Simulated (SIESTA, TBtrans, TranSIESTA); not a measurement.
# Transport through Fe chain with one bond drawn out by 2.0 Å, part 2 of 2

How does Fe chain with one bond drawn out by 2.0 Å carry current as the voltage rises? The current runs along the third cell vector; the first and last atoms are layers of the leads.

SIESTA 5.4.2, TranSIESTA 5.4.2 and TBtrans 5.4.2; LDA, numerical atomic orbitals (DZP), PseudoDojo norm-conserving files converted to PSML; Green functions with half-infinite leads (the session's first sound run).

So far, conductance (G₀): step 4 (transmission at zero bias) 0.417.

### Step 8. Transmission and current under bias, bias -0.6 V

This step: LDA, numerical atomic orbitals (DZP), PseudoDojo norm-conserving files converted to PSML; open system by non-equilibrium Green functions (TBtrans 5.4.2).

TBT.fdf

```
TS.Voltage -0.6 eV
%block TBT.k
  1 0 0 0.0
  0 1 0 0.0
  0 0 1 0.0
%endblock TBT.k
%block TBT.Contour.line
  from -2.0125 eV to 2.0125 eV
  delta 0.025 eV
  method mid-rule
%endblock TBT.Contour.line
TBT.T.Bulk true
TBT.DOS.Gf true
TBT.T.Eig 3
TBT.Elecs.Eta 0.0001 eV
TBT.DOS.A true
TBT.Current.Orb true
%include DEV.fdf
```

Run with:

```bash
$ OMP_NUM_THREADS=1 mpirun -n 4 tbtrans TBT.fdf > main.tbt-0.6.out
```

Run time: 4.2 s. Hardware: 4 MPI ranks of Arm Neoverse V2, shared host; peak memory 0.2 GiB.

Each spin; bias -0.6 V. The transmission by energy, zero at the mean Fermi level:

| energy (eV) | up | down |
| --- | --- | --- |
| -2.000 | 0.203 | 0.0772 |
| -1.900 | 0.221 | 0.0852 |
| -1.800 | 0.237 | 0.0938 |
| -1.700 | 0.253 | 0.103 |
| -1.600 | 0.268 | 0.113 |
| -1.500 | 0.282 | 0.124 |
| -1.400 | 0.292 | 0.135 |
| -1.300 | 0.304 | 0.149 |
| -1.200 | 0.317 | 0.165 |
| -1.100 | 0.329 | 0.178 |
| -1.000 | 0.341 | 0.191 |
| -0.900 | 0.353 | 0.205 |
| -0.800 | 0.364 | 0.220 |
| -0.700 | 0.375 | 0.238 |
| -0.600 | 0.387 | 0.264 |
| -0.500 | 0.399 | 0.280 |
| -0.400 | 0.412 | 0.294 |
| -0.300 | 0.426 | 0.310 |
| -0.200 | 0.441 | 0.326 |
| -0.100 | 0.456 | 0.345 |
| 0.000 | 0.473 | 0.365 |
| 0.100 | 0.490 | 0.387 |
| 0.200 | 0.509 | 0.410 |
| 0.300 | 0.529 | 0.434 |
| 0.400 | 0.550 | 0.459 |
| 0.500 | 0.573 | 0.485 |
| 0.600 | 0.596 | 0.511 |
| 0.700 | 0.622 | 0.538 |
| 0.800 | 0.648 | 0.564 |
| 0.900 | 0.676 | 0.590 |
| 1.000 | 0.705 | 0.615 |
| 1.100 | 0.735 | 0.639 |
| 1.200 | 0.766 | 0.657 |
| 1.300 | 0.797 | 0.673 |
| 1.400 | 0.829 | 0.708 |
| 1.500 | 0.923 | 0.771 |
| 1.600 | 0.976 | 0.817 |
| 1.700 | 1.02 | 0.857 |
| 1.800 | 1.05 | 0.891 |
| 1.900 | 1.09 | 0.930 |
| 2.000 | 1.11 | 0.932 |

The current is -19.6 μA for both spins, so I/V is 0.421 G0. TBtrans prints each spin apart.

### Step 9. Self-consistent junction under bias, bias -0.9 V

This step: LDA, numerical atomic orbitals (DZP), PseudoDojo norm-conserving files converted to PSML; open system by non-equilibrium Green functions (TranSIESTA 5.4.2).

The bias moves on to -0.9 V from the last converged density.

DEV.fdf

```
SystemLabel DEV
NumberOfAtoms 12
NumberOfSpecies 1
%block ChemicalSpeciesLabel
  1 26 Fe
%endblock ChemicalSpeciesLabel
LatticeConstant 1.0 Ang
%block LatticeVectors
  9.000000 0.000000 0.000000
  0.000000 9.000000 0.000000
  0.000000 0.000000 29.120000
%endblock LatticeVectors
AtomicCoordinatesFormat Ang
%block AtomicCoordinatesAndAtomicSpecies
  4.500000 4.500000 1.130000 1
  4.500000 4.500000 3.390000 1
  4.500000 4.500000 5.650000 1
  4.500000 4.500000 7.910000 1
  4.500000 4.500000 10.170000 1
  4.500000 4.500000 12.430000 1
  4.500000 4.500000 16.690000 1
  4.500000 4.500000 18.950000 1
  4.500000 4.500000 21.210000 1
  4.500000 4.500000 23.470000 1
  4.500000 4.500000 25.730000 1
  4.500000 4.500000 27.990000 1
%endblock AtomicCoordinatesAndAtomicSpecies
%block DM.InitSpin
  1 3.00
  2 3.00
  3 3.00
  4 3.00
  5 3.00
  6 3.00
  7 3.00
  8 3.00
  9 3.00
  10 3.00
  11 3.00
  12 3.00
%endblock DM.InitSpin
XC.Functional LDA
XC.Authors PW92
PAO.BasisSize DZP
PAO.EnergyShift 0.01 Ry
PAO.SplitNorm 0.15
Mesh.Cutoff 300 Ry
ElectronicTemperature 300 K
Spin polarized
MaxSCFIterations 120
SCF.MustConverge true
SCF.DM.Tolerance 0.002
SCF.H.Tolerance 0.03 eV
TS.SCF.DM.Tolerance 0.0001
TS.SCF.H.Tolerance 3.675e-04 Ry
SCF.Mixer.Method Pulay
SCF.Mixer.Weight 0.05
SCF.Mixer.History 4
WriteMullikenPop 1
%block kgrid.MonkhorstPack
  1 0 0 0.0
  0 1 0 0.0
  0 0 6 0.0
%endblock kgrid.MonkhorstPack
%block TS.Elecs
  Left
  Right
%endblock TS.Elecs
%block TS.Elec.Left
  HS ELEC.TSHS
  DM-init bulk
  chemical-potential Left
  semi-inf-direction -A3
  electrode-position 1
  bulk true
  Eta 0.0001 eV
  Out-of-core true
  tbt.Out-of-core false
%endblock TS.Elec.Left
%block TS.Elec.Right
  HS ELEC.TSHS
  DM-init bulk
  chemical-potential Right
  semi-inf-direction +A3
  electrode-position end -1
  bulk true
  Eta 0.0001 eV
  Out-of-core true
  tbt.Out-of-core false
%endblock TS.Elec.Right
%block TS.ChemPots
  Left
  Right
%endblock TS.ChemPots
%block TS.ChemPot.Left
  mu V/2
  contour.eq
    begin
      C-Left
      T-Left
    end
%endblock TS.ChemPot.Left
%block TS.Contour.C-Left
  part circle
  from -110.0 eV + V/2 to -10 kT + V/2
  points 40
  method g-legendre
%endblock TS.Contour.C-Left
%block TS.Contour.T-Left
  part tail
  from prev to inf
  points 10
  method g-fermi
%endblock TS.Contour.T-Left
%block TS.ChemPot.Right
  mu -V/2
  contour.eq
    begin
      C-Right
      T-Right
    end
%endblock TS.ChemPot.Right
%block TS.Contour.C-Right
  part circle
  from -110.0 eV - V/2 to -10 kT - V/2
  points 40
  method g-legendre
%endblock TS.Contour.C-Right
%block TS.Contour.T-Right
  part tail
  from prev to inf
  points 10
  method g-fermi
%endblock TS.Contour.T-Right
TS.Elecs.Neglect.Principal true
TS.Contours.Eq.Pole 2.5 eV
%block TS.Contours.nEq
  neq
%endblock TS.Contours.nEq
%block TS.Contour.nEq.neq
  part line
  from -|V|/2 - 5 kT to |V|/2 + 5 kT
  delta 0.02 eV
  method mid-rule
%endblock TS.Contour.nEq.neq
SaveElectrostaticPotential true
DM.UseSaveDM true
SolutionMethod transiesta
TS.Voltage -0.9 eV
TS.SCF.dQ.Converge false
TS.Contours.nEq.Eta 0.005 eV
```

Run with:

```bash
$ OMP_NUM_THREADS=1 mpirun -n 4 siesta DEV.fdf > main.scf-0.9.out
```

Wall time 23 s (4 MPI ranks); peak memory 1 GiB.

Electrostatic, mean over the points within 1.5 Å of the atoms' projections. The potential energy less that at 0 V, bias -0.9 V by z:

z (Å), potential energy less that at 0 V, bias -0.9 V (eV) and a bar from the least value:
```
        0     -0.450 
        1     -0.441 
        2     -0.433 #
        3     -0.426 #
        4     -0.419 #
        5     -0.414 #
        6     -0.414 #
        7     -0.424 #
        8     -0.448 
        9     -0.441 
       10     -0.441 
       11     -0.339 ####
       12     -0.390 ##
       13     -0.407 #
       14     -0.165 #########
       15      0.155 ####################
       16      0.388 ############################
       17      0.398 ############################
       18      0.334 ##########################
       19      0.440 ##############################
       20      0.438 ##############################
       21      0.435 #############################
       22      0.417 #############################
       23      0.410 #############################
       24      0.412 #############################
       25      0.418 #############################
       26      0.426 #############################
       27      0.435 #############################
       28      0.443 ##############################
       29      0.452 ##############################
```

The open region is not held to a fixed charge; it ends 0.0073 electron under neutrality, which is small.

### Step 10. Side by side

The series side by side:

| bias (V) | excess charge of the open region (e) |
| --- | --- |
| -0.9 | -0.00725 |
| -0.6 | -0.00662 |
| -0.3 | -0.00602 |

The runs together. Table of potential energy less that at 0 V by z:

| z (Å) | -0.9 (eV) | -0.6 (eV) | -0.3 (eV) |
| --- | --- | --- | --- |
| 0 | -0.450 | -0.300 | -0.150 |
| 1 | -0.441 | -0.294 | -0.147 |
| 2 | -0.433 | -0.289 | -0.144 |
| 3 | -0.426 | -0.284 | -0.142 |
| 4 | -0.419 | -0.279 | -0.139 |
| 5 | -0.414 | -0.276 | -0.138 |
| 6 | -0.414 | -0.276 | -0.138 |
| 7 | -0.424 | -0.282 | -0.141 |
| 8 | -0.448 | -0.297 | -0.148 |
| 9 | -0.441 | -0.294 | -0.147 |
| 10 | -0.441 | -0.295 | -0.148 |
| 11 | -0.339 | -0.227 | -0.114 |
| 12 | -0.390 | -0.260 | -0.130 |
| 13 | -0.407 | -0.272 | -0.136 |
| 14 | -0.165 | -0.114 | -0.0581 |
| 15 | 0.155 | 0.101 | 0.0493 |
| 16 | 0.388 | 0.258 | 0.130 |
| 17 | 0.398 | 0.265 | 0.134 |
| 18 | 0.334 | 0.222 | 0.111 |
| 19 | 0.440 | 0.292 | 0.146 |
| 20 | 0.438 | 0.293 | 0.147 |
| 21 | 0.435 | 0.291 | 0.146 |
| 22 | 0.417 | 0.278 | 0.140 |
| 23 | 0.410 | 0.274 | 0.137 |
| 24 | 0.412 | 0.275 | 0.138 |
| 25 | 0.418 | 0.279 | 0.140 |
| 26 | 0.426 | 0.284 | 0.142 |
| 27 | 0.435 | 0.290 | 0.145 |
| 28 | 0.443 | 0.295 | 0.148 |
| 29 | 0.452 | 0.301 | 0.151 |

### Step 11. Transmission and current under bias, bias -0.9 V

This step: LDA, numerical atomic orbitals (DZP), PseudoDojo norm-conserving files converted to PSML; open system by non-equilibrium Green functions (TBtrans 5.4.2).

TBT.fdf, as its differences from that of step 8:

```diff
@@ -1,2 +1,2 @@
-TS.Voltage -0.6 eV
+TS.Voltage -0.9 eV
 %block TBT.k
```

Run with:

```bash
$ OMP_NUM_THREADS=1 mpirun -n 4 tbtrans TBT.fdf > main.tbt-0.9.out
```

Elapsed: 4.2 s, on 4 MPI ranks; peak memory 0.21 GiB.

Each spin; bias -0.9 V. Transmission against energy, zero at the mean Fermi level:

| energy (eV) | up | down |
| --- | --- | --- |
| -2.000 | 0.199 | 0.0768 |
| -1.900 | 0.215 | 0.0849 |
| -1.800 | 0.232 | 0.0935 |
| -1.700 | 0.247 | 0.103 |
| -1.600 | 0.261 | 0.113 |
| -1.500 | 0.272 | 0.124 |
| -1.400 | 0.286 | 0.137 |
| -1.300 | 0.300 | 0.151 |
| -1.200 | 0.313 | 0.163 |
| -1.100 | 0.325 | 0.176 |
| -1.000 | 0.338 | 0.188 |
| -0.900 | 0.350 | 0.202 |
| -0.800 | 0.363 | 0.216 |
| -0.700 | 0.377 | 0.232 |
| -0.600 | 0.387 | 0.251 |
| -0.500 | 0.399 | 0.277 |
| -0.400 | 0.412 | 0.297 |
| -0.300 | 0.426 | 0.313 |
| -0.200 | 0.441 | 0.330 |
| -0.100 | 0.456 | 0.348 |
| 0.000 | 0.473 | 0.369 |
| 0.100 | 0.491 | 0.390 |
| 0.200 | 0.510 | 0.413 |
| 0.300 | 0.530 | 0.436 |
| 0.400 | 0.551 | 0.461 |
| 0.500 | 0.574 | 0.485 |
| 0.600 | 0.598 | 0.510 |
| 0.700 | 0.623 | 0.534 |
| 0.800 | 0.650 | 0.558 |
| 0.900 | 0.678 | 0.581 |
| 1.000 | 0.708 | 0.601 |
| 1.100 | 0.738 | 0.605 |
| 1.200 | 0.769 | 0.644 |
| 1.300 | 0.801 | 0.682 |
| 1.400 | 0.833 | 0.740 |
| 1.500 | 0.865 | 0.783 |
| 1.600 | 0.954 | 0.825 |
| 1.700 | 1.02 | 0.865 |
| 1.800 | 1.07 | 0.902 |
| 1.900 | 1.10 | 0.937 |
| 2.000 | 1.12 | 0.962 |

The current is -29.6 μA for both spins, so I/V is 0.425 G0. TBtrans prints each spin apart. By hand: Landauer's sum over the window from -0.45 to 0.45 eV: T (mean of the spins) at five even points is 0.347, 0.381, 0.421, 0.467, 0.518, Simpson's rule gives a mean of 0.425, and I ≈ 77.48 µS × 0.425 × -0.9 V = -29.6 μA, with sharp Fermi edges.

### Step 12. The series together

The series side by side:

| bias (V) | current (A, both spins) |
| --- | --- |
| -0.9 | -2.96e-5 |
| -0.6 | -1.96e-5 |
| -0.3 | -9.72e-6 |

The runs together, line up. Table of transmission, up by energy, zero at the mean Fermi level:

| energy (eV) | -0.9 | -0.6 | -0.3 |
| --- | --- | --- | --- |
| -2.000 | 0.199 | 0.203 | 0.207 |
| -1.900 | 0.215 | 0.221 | 0.224 |
| -1.800 | 0.232 | 0.237 | 0.241 |
| -1.700 | 0.247 | 0.253 | 0.257 |
| -1.600 | 0.261 | 0.268 | 0.272 |
| -1.500 | 0.272 | 0.282 | 0.286 |
| -1.400 | 0.286 | 0.292 | 0.299 |
| -1.300 | 0.300 | 0.304 | 0.311 |
| -1.200 | 0.313 | 0.317 | 0.320 |
| -1.100 | 0.325 | 0.329 | 0.332 |
| -1.000 | 0.338 | 0.341 | 0.344 |
| -0.900 | 0.350 | 0.353 | 0.353 |
| -0.800 | 0.363 | 0.364 | 0.363 |
| -0.700 | 0.377 | 0.375 | 0.375 |
| -0.600 | 0.387 | 0.387 | 0.387 |
| -0.500 | 0.399 | 0.399 | 0.399 |
| -0.400 | 0.412 | 0.412 | 0.412 |
| -0.300 | 0.426 | 0.426 | 0.426 |
| -0.200 | 0.441 | 0.441 | 0.441 |
| -0.100 | 0.456 | 0.456 | 0.456 |
| 0.000 | 0.473 | 0.473 | 0.473 |
| 0.100 | 0.491 | 0.490 | 0.490 |
| 0.200 | 0.510 | 0.509 | 0.509 |
| 0.300 | 0.530 | 0.529 | 0.529 |
| 0.400 | 0.551 | 0.550 | 0.550 |
| 0.500 | 0.574 | 0.573 | 0.572 |
| 0.600 | 0.598 | 0.596 | 0.596 |
| 0.700 | 0.623 | 0.622 | 0.621 |
| 0.800 | 0.650 | 0.648 | 0.647 |
| 0.900 | 0.678 | 0.676 | 0.675 |
| 1.000 | 0.708 | 0.705 | 0.703 |
| 1.100 | 0.738 | 0.735 | 0.733 |
| 1.200 | 0.769 | 0.766 | 0.764 |
| 1.300 | 0.801 | 0.797 | 0.824 |
| 1.400 | 0.833 | 0.829 | 0.883 |
| 1.500 | 0.865 | 0.923 | 0.931 |
| 1.600 | 0.954 | 0.976 | 0.974 |
| 1.700 | 1.02 | 1.02 | 1.01 |
| 1.800 | 1.07 | 1.05 | 1.05 |
| 1.900 | 1.10 | 1.09 | 1.08 |
| 2.000 | 1.12 | 1.11 | 1.10 |

### Step 13. The I-V curve

This step: LDA, numerical atomic orbitals (DZP), PseudoDojo norm-conserving files converted to PSML; open system by non-equilibrium Green functions (SIESTA post-processed).

The currents of all voltages are gathered, beside the estimate that a fixed zero-bias T(E) would give.

Table of current through one cell, both spins by bias:

| bias (V) | self-consistent (μA) | from the zero-bias transmission (μA) |
| --- | --- | --- |
| 0.000 | 0 | 0 |
| -0.300 | -9.72 | -9.71 |
| -0.600 | -19.6 | -19.5 |
| -0.900 | -29.6 | -29.4 |

### Step 14. Results

```json
{
 "conductance, first run": "0.417 G₀",
 "current at -0.9 V, first run": "-29.6 μA"
}
```

The junction conducts 0.417 G0 at zero bias and carries -29.6 μA at -0.9 V. The junction passes 16 % of what the lead's channels allow (their thermal mean is 2.69). Its spin polarisation (up − down)/(up + down) at the Fermi level is 13 %, and it runs from 12 to 14 % within 0.08 eV. At -0.9 V the self-consistent current is 1.0 times what the zero-bias transmission gives. The geometry stands as built, unrelaxed; at zero bias the first case bears forces up to 2.0 eV/Å on atoms away from the electrode layers. The leads are evenly spaced chains of single atoms, an idealisation: real ones can dimerise or buckle.

[Logs are printed without paths, hosts, clocks, repeated set-up lines and the standing remarks that a program may print on its own settings, such as how far it seeks lower states.]

[Hosts, paths, dates, database ids (printed as entryN), source tags and the programs' standing remarks are cut or masked in the printed files.]
